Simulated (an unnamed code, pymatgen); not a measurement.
## Powder indexing, worked

The list is the powder pattern of one crystalline phase, taken with neutrons of λ = 1.909 Å. Its formula is Ca2La. Its calculated density is 3.03 g/cm³.

Simulated with pymatgen: kinematic powder neutron diffraction, constant wavelength, bound coherent scattering lengths of natural elements, Lorentz factor 1/(sin² θ cos θ), nuclear scattering alone; no thermal factor. In this Laue class inequivalent planes fall at the same angle; a line is named by one strong member, which may differ between radiations. Listed are lines of intensity 2 or more between 0° and 80°.

2θ in degrees (relative intensity): 20.673 (11), 36.212 (96), 36.833 (100), 42.060 (3.0), 52.611 (54), 56.682 (3.6), 62.673 (3.9), 65.133 (36), 65.540 (77), 66.754 (27), 74.579 (18), 76.859 (29), 78.374 (22)

Find the lattice, the cell and the symmetry.

A cell with hexagonal axes accounts for every line: 1/d² = 4(h² + hk + k²)/(3a²) + l²/c². Least squares over the listed lines gives 4/(3a²) = 0.035336 and 1/c² = 0.074216 Å⁻².

| 2θ (°) | 1/d² obs | hkl | 1/d² calc |
| --- | --- | --- | --- |
| 20.673 | 0.03534 | 100 | 0.03534 |
| 36.212 | 0.10601 | 110 | 0.10601 |
| 36.833 | 0.10955 | 011 | 0.10955 |
| 42.060 | 0.14135 | 200 | 0.14134 |
| 52.611 | 0.21556 | 201 | 0.21556 |
| 56.682 | 0.24735 | 210 | 0.24735 |
| 62.673 | 0.29687 | 002 | 0.29686 |
| 65.133 | 0.31803 | 300 | 0.31803 |
| 65.540 | 0.32157 | 121 | 0.32157 |
| 66.754 | 0.33220 | 102 | 0.33220 |
| 74.579 | 0.40287 | 112 | 0.40287 |
| 76.859 | 0.42404 | 220 | 0.42403 |
| 78.374 | 0.43821 | 022 | 0.43821 |

Cell: a = 6.1427 Å, c = 3.6707 Å; volume 119.9 Å³.

In the true structure no condition holds for general hkl: the lattice is primitive. The space group sets no further condition on zones or rows. Absences alone leave P3, P-3, P312, P321, P3m1, P31m, P-31m, P-3m1, P6, P-6, P6/m, P622, P6mm, P-6m2, P-62m and P6/mmm; intensities must choose among them. The listed lines don't settle it: they also obey conditions that the true group lacks (for one, hhl: l=2n), since the lines that break them are weak, overlapped or out of range. Groups such as P31c, P-31c, P6_3mc, P-62c, P6_3/mmc, P6_3, P6_3/m and P6_322, each with conditions of its own, can't be excluded from this list.

Z = ρV/(1.6605 M) = 3.03 × 119.9/(1.6605 × 219.06) = 1.00, so Z = 1.

The pattern was computed from this structure, Ca2La, P-3m1 (no. 164):

```csv
site,atom,x,y,z
1a,La,0,0,0
2d,Ca,2/3,1/3,0.6120
```

The structure is made up (other elements in a known structure type) and was relaxed with DFT (PBE) in that symmetry; it need not be stable.

Wall times of the underlying runs (Ca2La), all on 4 threads of Arm Neoverse V1, shared host:

| program | run | level | atoms | k-mesh | cutoff | wall time |
| --- | --- | --- | --- | --- | --- | --- |
| pymatgen | neutron powder pattern | – | – | – | – | 1.6 s |
| unnamed code | cell relaxation | PBE | 3 | 6×6×7 | 420 eV | 10 s |

[Logs are printed without paths, hosts, clocks, repeated set-up lines and the standing remarks that a program may print on its own settings, such as how far it seeks lower states.]

[A formula made up here can match a known compound.]
